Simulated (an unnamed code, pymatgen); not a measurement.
**What cell gives these lines?**

Radiation: neutrons of λ = 1.225 Å (absorption by Ir left out). One phase. Its formula is PIr. Its calculated density is 13.52 g/cm³.

Simulated with pymatgen: kinematic powder neutron diffraction, constant wavelength, bound coherent scattering lengths of natural elements, Lorentz factor 1/(sin² θ cos θ), nuclear scattering alone; no thermal factor. Listed are lines of intensity 0.5 or more between 10° and 80°.

```
2θ (°)      I
21.548    6.7
24.453   10.6
32.816  100.0
34.855   44.7
41.347    7.9
43.909   14.8
50.118   23.6
50.895    5.5
55.158    4.9
56.529    4.7
57.245   38.0
61.208   68.6
68.222    0.9
68.798   29.1
73.595   13.3
73.662   26.6
74.219    6.4
77.729    3.0
78.888    1.5
78.953    3.0
```

**Task.** Index the lines, give the cell and say what the absences tell of the space group.

The lines index on tetragonal axes, where 1/d² = (h² + k²)/a² + l²/c². Least squares over the listed lines gives 1/a² = 0.119546 and 1/c² = 0.093146 Å⁻².

| 2θ (°) | 1/d² obs | hkl | 1/d² calc |
| --- | --- | --- | --- |
| 21.548 | 0.09315 | 001 | 0.09315 |
| 24.453 | 0.11955 | 100 | 0.11955 |
| 32.816 | 0.21269 | 101 | 0.21269 |
| 34.855 | 0.23910 | 110 | 0.23909 |
| 41.347 | 0.33223 | 111 | 0.33224 |
| 43.909 | 0.37259 | 002 | 0.37258 |
| 50.118 | 0.47819 | 200 | 0.47819 |
| 50.895 | 0.49214 | 102 | 0.49213 |
| 55.158 | 0.57134 | 201 | 0.57133 |
| 56.529 | 0.59773 | 210 | 0.59773 |
| 57.245 | 0.61168 | 112 | 0.61168 |
| 61.208 | 0.69087 | 211 | 0.69088 |
| 68.222 | 0.83830 | 003 | 0.83831 |
| 68.798 | 0.85077 | 202 | 0.85077 |
| 73.595 | 0.95637 | 220 | 0.95637 |
| 73.662 | 0.95786 | 103 | 0.95786 |
| 74.219 | 0.97031 | 212 | 0.97032 |
| 77.729 | 1.04951 | 221 | 1.04952 |
| 78.888 | 1.07592 | 300 | 1.07592 |
| 78.953 | 1.07740 | 113 | 1.07741 |

Cell: a = 2.8922 Å, c = 3.2766 Å; volume 27.4 Å³.

In the true structure no condition holds for general hkl: the lattice is primitive. The space group sets no further condition on zones or rows. Absences alone leave P4, P-4, P4/m, P422, P4mm, P-42m, P-4m2 and P4/mmm; intensities must choose among them.

Z = ρV/(1.6605 M) = 13.52 × 27.4/(1.6605 × 223.19) = 1.00, so Z = 1.

The structure behind the pattern is PIr in P4/mmm (no. 123):

```
site  atom    x    y    z
  1a    Ir    0    0    0
  1d     P  1/2  1/2  1/2
```

A made-up structure: cell and coordinates come from a PBE relaxation of a made-up starting structure.

Measured cost of the runs behind these results (PIr), all on 4 threads of Arm Neoverse V2, shared host:

| program | run | level | atoms | k-mesh | cutoff | wall time |
| --- | --- | --- | --- | --- | --- | --- |
| pymatgen | neutron powder pattern | – | – | – | – | 1.6 s |
| unnamed code | cell relaxation | PBE | 2 | 10×10×6 | 420 eV | 11 s |

[Logs are printed without paths, hosts, clocks, repeated set-up lines and the standing remarks that a program may print on its own settings, such as how far it seeks lower states.]

[A formula made up here can match a known compound.]
